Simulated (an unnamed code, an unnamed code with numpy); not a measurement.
## Si (4H polytype, cell built by hand): band edges, effective masses and transport

The structure is hexagonal, space group P6_3/mmc (No. 194). The conventional cell has a = 3.840 Å, b = 3.840 Å, c = 12.622 Å, α = 90.00°, β = 90.00°, γ = 120.00°. Si has 4 Si at 2.35 to 2.38 Å nearest. Nearest to Si lie 4 Si at 2.35 Å.

```yaml
method: DFT r2SCAN, scalar-relativistic, plane waves, PAW; PAW set soft_1
program: the unnamed code and the unnamed code with numpy post-processing
settings_of_one_run: cutoff 500 eV, 9×9×2 k-mesh, fixed occupations, PAW set soft 1
cost: 7 runs, 3.6 min in all on 4 threads of Intel Xeon at 2.50GHz (Skylake/Cascade Lake), shared host (the runs of this entry)
notes: This is not the structure that Si takes at ambient pressure and room temperature (diamond type); it is a model or a phase of other conditions. Semilocal functionals usually give gaps that are too small, and light masses that are too light along with them. The cell was built by hand with ideal stacking and relaxed free-standing, without a substrate.
gap: 0.758 eV, indirect
valence_band_maximum: Γ
conduction_band_minimum: Γ–M at 0.91
electron_masses_m: 0.118, 1.16, 1.49
electron_valleys: 6
hole_masses_along_100_from_the_top_branch_down_m: 0.743, 0.132
hole_masses_along_001_from_the_top_branch_down_m: 0.59, 0.59
seebeck_coefficient_at_300_k_n_type_1e19_cm_minus3_x_y_z: -349, -349, -380 µV/K
seebeck_coefficient_at_300_k_p_type_1e19_cm_minus3_x_y_z: 272, 272, 285 µV/K
```

Si (4H polytype, cell built by hand) has an indirect gap of 0.76 eV at this level, from Γ to Γ–M at 0.91, with conductivity masses of 0.30 mₑ (from the curvature) for electrons and 0.52 mₑ (thermal average) for holes. The conduction valley is strongly anisotropic: its heaviest mass is 13 times its lightest.

[Launcher and loader lines and one remark on files are left out of these logs.]

[Logs are printed without paths, hosts, clocks, repeated set-up lines and the standing remarks that a program may print on its own settings, such as how far it seeks lower states.]

[Hosts, paths, dates, database ids (printed as entryN), source tags and the programs' standing remarks are cut or masked in the printed files.]
